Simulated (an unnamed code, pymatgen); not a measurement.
## Indexing a powder pattern

A single-phase powder gives the lines below with neutrons of λ = 1 Å. Its formula is LaCuC2. Its calculated density is 6.73 g/cm³.

The pattern is calculated, not measured: kinematic powder neutron diffraction, constant wavelength, bound coherent scattering lengths of natural elements, Lorentz factor 1/(sin² θ cos θ), nuclear scattering alone (pymatgen; no thermal factor). Listed are the 25 strongest lines between 0° and 45°.

| 2θ (°) | d (Å) | I |
| --- | --- | --- |
| 7.508 | 7.6367 | 13.1 |
| 15.049 | 3.8183 | 1.9 |
| 16.807 | 3.4213 | 10.4 |
| 21.296 | 2.7059 | 41.8 |
| 21.320 | 2.7029 | 17.9 |
| 22.610 | 2.5506 | 51.9 |
| 22.656 | 2.5455 | 24.1 |
| 26.179 | 2.2078 | 100.0 |
| 27.290 | 2.1195 | 2.6 |
| 30.296 | 1.9134 | 95.5 |
| 30.365 | 1.9092 | 0.4 |
| 31.256 | 1.8560 | 3.2 |
| 33.990 | 1.7106 | 1.6 |
| 34.037 | 1.7084 | 12.7 |
| 34.844 | 1.6700 | 5.1 |
| 37.346 | 1.5617 | 12.4 |
| 37.389 | 1.5600 | 50.4 |
| 38.162 | 1.5295 | 36.1 |
| 38.218 | 1.5273 | 0.2 |
| 41.225 | 1.4203 | 2.5 |
| 41.278 | 1.4185 | 6.3 |
| 43.377 | 1.3530 | 49.6 |
| 43.427 | 1.3515 | 0.9 |
| 44.087 | 1.3322 | 1.7 |
| 44.162 | 1.3301 | 19.0 |

Q: What are the crystal system, the lattice parameters and the possible space groups?

A cell with tetragonal axes accounts for every line: 1/d² = (h² + k²)/a² + l²/c². Least squares over the listed lines gives 1/a² = 0.068286 and 1/c² = 0.017147 Å⁻².

| 2θ (°) | 1/d² obs | hkl | 1/d² calc |
| --- | --- | --- | --- |
| 7.508 | 0.01715 | 001 | 0.01715 |
| 15.049 | 0.06859 | 002 | 0.06859 |
| 16.807 | 0.08543 | 101 | 0.08543 |
| 21.296 | 0.13657 | 110 | 0.13657 |
| 21.320 | 0.13687 | 102 | 0.13687 |
| 22.610 | 0.15371 | 111 | 0.15372 |
| 22.656 | 0.15433 | 003 | 0.15433 |
| 26.179 | 0.20516 | 112 | 0.20516 |
| 27.290 | 0.22261 | 103 | 0.22261 |
| 30.296 | 0.27314 | 200 | 0.27314 |
| 30.365 | 0.27435 | 004 | 0.27436 |
| 31.256 | 0.29028 | 201 | 0.29029 |
| 33.990 | 0.34173 | 202 | 0.34173 |
| 34.037 | 0.34265 | 104 | 0.34264 |
| 34.844 | 0.35858 | 211 | 0.35858 |
| 37.346 | 0.41003 | 212 | 0.41002 |
| 37.389 | 0.41094 | 114 | 0.41093 |
| 38.162 | 0.42747 | 203 | 0.42747 |
| 38.218 | 0.42867 | 005 | 0.42868 |
| 41.225 | 0.49575 | 213 | 0.49575 |
| 41.278 | 0.49696 | 105 | 0.49697 |
| 43.377 | 0.54630 | 220 | 0.54628 |
| 43.427 | 0.54750 | 204 | 0.54750 |
| 44.087 | 0.56343 | 221 | 0.56343 |
| 44.162 | 0.56525 | 115 | 0.56525 |

Cell: a = 3.8268 Å, c = 7.6366 Å; volume 111.8 Å³.

In the true structure no condition holds for general hkl: the lattice is primitive. Further conditions: hk0: h+k=2n (conditions on zones mark glide planes, those on rows screw axes). Absences alone leave P4/n and P4/nmm; intensities must choose among them.

Z = ρV/(1.6605 M) = 6.73 × 111.8/(1.6605 × 226.47) = 2.00, so Z = 2.

Structure used (LaCuC2, P4/nmm (no. 129, origin choice 1)):

```csv
site,atom,x,y,z
2c,La,1/2,0,0.3232
2a,Cu,1/2,1/2,0
2c,C,1/2,0,0.6583
2c,C,1/2,0,0.8374
```

The structure is made up (other elements in a known structure type) and was relaxed with DFT (PBE) in that symmetry; it need not be stable.

Measured cost of the runs behind these results (LaCuC2), all on 4 threads of AMD EPYC 7B13 (Zen 3), shared host:

| program | run | level | atoms | k-mesh | cutoff | wall time |
| --- | --- | --- | --- | --- | --- | --- |
| pymatgen | neutron powder pattern | – | – | – | – | 1.5 s |
| unnamed code | cell relaxation | PBE, spin-polarised | 8 | 7×7×4 | 420 eV | 46 s |

[Logs are printed without paths, hosts, clocks, repeated set-up lines and the standing remarks that a program may print on its own settings, such as how far it seeks lower states.]

[A formula made up here can match a known compound.]
